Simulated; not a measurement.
# Simulated STM of Cu(111)-(2x1)-Au surface alloy, part 3 of 3

Aim: Tersoff-Hamann images and vacuum spectra of Cu(111)-(2x1)-Au surface alloy.

Plane-wave DFT, PBE, built-in PAW (the session's first sound run).

So far, work function, upper face (eV): step 2 (relaxation) 5.00; step 3 (band densities for the images) 5.04.

## 4. A changed input

Level of this step: plane-wave DFT, PBE, built-in PAW; Tersoff-Hamann images.

A run with a changed input: it repeats the earlier run that gave the images with kpoints.mp_grid.grid from [12, 30, 1] to [4, 7, 1]; its output block differs too.

File input.yaml:

```yaml
crystal:
  lattice:
    - [5.1053109602, 0.0, 0.0]
    - [1.27632774, 2.2106644929, 0.0]
    - [0.0, 0.0, 23.6167034153]
  atoms:
    - { symbol: Cu, position: [0.0, 0.0, 0.359914754] }
    - { symbol: Cu, position: [0.5, 0.0, 0.359914754] }
    - { symbol: Cu, position: [0.16666667, 0.33333333, 0.4481673113] }
    - { symbol: Cu, position: [0.66666667, 0.33333333, 0.4481673113] }
    - { symbol: Cu, position: [0.3332084065, 0.6667915935, 0.5361310843] }
    - { symbol: Cu, position: [0.8336816721, 0.6663183279, 0.5356556618] }
    - { symbol: Cu, position: [-0.0004987952, 0.0004987952, 0.6252609096] }
    - { symbol: Au, position: [0.4996774555, 0.0003225445, 0.637402743] }
kpoints:
  mp_grid: { grid: [4, 7, 1] }
hamiltonian:
  xc: pbe
scf:
  occupations: { method: fermi_dirac, width: 0.05 }
  convergence: { dr2_threshold: 1.0e-09 }
  n_extra_bands: 18
efield:
  axis: 3
  dipole_correction: true
  ramp_position: 0.97
  ramp_width: 0.06
output:
  band_densities: [{ e_range: [-0.5, 0] }, { e_range: [0, 0.5] }]
  write_potential: true
  write_density: true
  volumetric_format: npy
```

Command:

```sh
$ dft run input.yaml --threads 4 --pin off --max-ram 6144MiB --backend cpu --events-out ev --progress --plain --runs-dir out
```

Numbers of over 12 decimals in the logs are rounded to 6 here.

Output:

```text
[...]
Crystal: 8 atoms, lattice volume = 266.541 Å³
Basis set: ecut = 420 eV, 5261 PW (Γ)
Bands: 94, of which v1, the nominal top of the filled ones, is band 76 counted from 1 (75 counted from 0)
Symmetry: 1 space group operations
k-points: 15 of 28 (time reversal used)
[...]
SCF iter   1: F=—  HF=-59523.904208 eV  |F-HF|=—  |Δ(HF+E_count)|=         —  Δρ=2.77e-3  dr2=1.54e-1  ethr=1.77e-3  p=-0.012 e·Å  D=-7.86e-3 V/Å  ΔV_dip=0.19 eV  dr2_dipole=2.45e-2  V_vac-E_F(+/−)=4.86/4.68 eV  ⟨swp⟩=7.4  Hψ=6014  notcnv=0  defer=78
[...]
SCF iter  13: F=-59523.906381 eV  HF=-59523.906381 eV  |F-HF|=5.82e-11  |Δ(HF+E_count)|=   3.62e-9  Δρ=2.81e-7  dr2=3.45e-10  ethr=1.00e-12  p=-0.015 e·Å  D=-1.01e-2 V/Å  ΔV_dip=0.24 eV  dr2_dipole=3.20e-11  V_vac-E_F(+/−)=5.12/4.88 eV  ⟨swp⟩=14.3  Hψ=6151  notcnv=0
SCF 1 converged in 13 iterations: F = -59523.906381 eV  dr2 = 3.45e-10
[...]
SCF converged after 13 iterations
Free energy (F): -59523.906381 eV
[...]
Internal energy: -59523.882964 eV  (E = F + TS)
E sigma→0 (E₀):  -59523.894673 eV
Entropy (-TS):   -0.023417 eV (-2.927 meV/atom)
Fermi energy:    3.419434 eV
Dipole field:    D = -0.010116 V/Å  (p = -0.014901 e·Å, saw-weighted, corrected)
Work function:   Φ+ = 5.1161 eV   Φ− = 4.8772 eV
[...]
--- Band table (eV; the first three rows and the last of 15) ---
  k-point 0: bands = [... 72 lower, 1.9311, 2.0681, 2.1448, 2.3056, 3.0381, 3.3181, 4.2806, 4.8307, ... 14 higher]
  k-point 1: bands = [... 72 lower, 1.8491, 1.8920, 1.9615, 3.0957, 3.3788, 4.1334, 4.5351, 5.4062, ... 14 higher]
  k-point 2: bands = [... 72 lower, 1.8849, 1.9520, 2.4713, 3.3798, 4.1273, 4.7184, 5.5203, 7.0497, ... 14 higher]
  k-point 14: bands = [... 72 lower, 2.4895, 2.9590, 3.9933, 4.7491, 5.8230, 6.2070, 7.2350, 7.8763, ... 14 higher]
--- Band densities, each state counted as filled ---
  window                                       electrons  max residual (eV)  cut levels
  e_range: [-0.5, 0]                            1.571429             5.6e-6           0
  e_range: [0, 0.5]                             0.571429             2.5e-5           0
```

Wall time 18 s (4 threads of Arm Neoverse V1, shared host); peak memory 1.1 GiB; 70 s of CPU time.

```
                                      quantity  this run  earlier run  difference
                work function, upper face (eV)     5.116        5.043       0.073
                work function, lower face (eV)     4.877        4.805       0.072
                 dipole along the normal (e·Å)  -0.01490     -0.01484     -6.1e-5
                decay constant at -0.5 V (Å⁻¹)     1.200        1.195      0.0054
corrugation at -0.5 V, setpoint from 3.5 Å (Å)    0.1915       0.1853      0.0062
                decay constant at +0.5 V (Å⁻¹)     1.241        1.157       0.084
corrugation at +0.5 V, setpoint from 3.5 Å (Å)   0.09870       0.1825      -0.084
```

What moves beyond 0.01 in its unit (for the dipole 0.5 % and 5e-5 e·Å, for corrugations under 0.1 Å a tenth of their size): corrugation at +0.5 V, setpoint from 3.5 Å (-0.0838 Å), decay constant at +0.5 V (+0.0835 Å⁻¹), work function, upper face (+0.0729 eV) and work function, lower face (+0.0719 eV).

The change shows in the results, which are not taken further.

## 5. A changed input

An input spoilt on purpose, to show how the run answers: it repeats the earlier run that gave the images with crystal.atoms[7].position to [0.33320841, 0.66679159, 0.53613108], and scf.max_iter set to 75; its output block differs too.

Edit input.yaml of step 4 so:

```diff
@@ -13,5 +13,5 @@
     - { symbol: Cu, position: [-0.0004987952, 0.0004987952, 0.6252609096] }
-    - { symbol: Au, position: [0.4996774555, 0.0003225445, 0.637402743] }
+    - { symbol: Au, position: [0.33320841, 0.66679159, 0.53613108] }
 kpoints:
-  mp_grid: { grid: [4, 7, 1] }
+  mp_grid: { grid: [12, 30, 1] }
 hamiltonian:
@@ -22,2 +22,3 @@
   n_extra_bands: 18
+  max_iter: 75
 efield:
```

Output:

```text
Error: atoms 4 (Cu) and 7 (Au) coincide: fractional positions [0.3332084065, 0.6667915935, 0.5361310843] and [0.33320841, 0.66679159, 0.53613108] are 1.03e-7 Å apart, within the symmetry tolerance 1e-5 (fractional) on every axis — remove the duplicate or separate the sites (indices count the expanded atom list at the failing check: the typed cell's during the `space_group:` round-trip, otherwise the final one with `supercell:` and `defects:` applied)
```

Run time: 0.02 s. Hardware: 4 threads; peak memory 0.039 GiB.

The input was rejected at the start.

The program's message: “Error: atoms 4 (Cu) and 7 (Au) coincide: fractional positions [0.3332084065, 0.6667915935, 0.5361310843] and [0.33320841, 0.66679159, 0.53613108] are 1.03e-7 Å apart, within the symmetry tolerance 1e- …”

The fault put into the input: atoms that overlap.

## 6. Summary of results

```yaml
work_function: 5.04 eV
filled_states_sample_bias_minus_0p1_v_setpoint_the_mean_density_at_3p5_a: corrugation 0.18 Å, highest over Au
filled_states_sample_bias_minus_0p5_v_setpoint_the_mean_density_at_3p5_a: corrugation 0.19 Å, highest over Au
filled_states_sample_bias_minus_1_v_setpoint_the_mean_density_at_3p5_a: corrugation 0.18 Å, highest over Au
empty_states_sample_bias_plus_0p1_v_setpoint_the_mean_density_at_3p5_a: corrugation 0.15 Å, highest over Au
empty_states_sample_bias_plus_0p5_v_setpoint_the_mean_density_at_3p5_a: corrugation 0.18 Å, highest over Au
empty_states_sample_bias_plus_1_v_setpoint_the_mean_density_at_3p5_a: corrugation 0.20 Å, highest over Au
```

What this shows: The bright spots lie over Au in the filled states and over Au in the empty states, with corrugations from 0.15 to 0.20 Å. Between 3 and 5 Å the density falls as exp(−2κz) with κ from 1.14 to 1.22 Å⁻¹, so the current drops by a factor of 9.8 to 11 per ångström. Windows of 0.1 eV or less hold few states of the mesh, so their images are sensitive to sampling. The Tersoff-Hamann model takes an s-wave tip and leaves out forces between tip and sample. The in-plane cell was held at the value typed in, not relaxed. Spin-orbit coupling is left out, which matters for the bands of elements this heavy.

[Logs are printed without paths, hosts, clocks, repeated set-up lines and the standing remarks that a program may print on its own settings, such as how far it seeks lower states.]

[Hosts, paths, dates, database ids (printed as entryN), source tags and the programs' standing remarks are cut or masked in the printed files.]
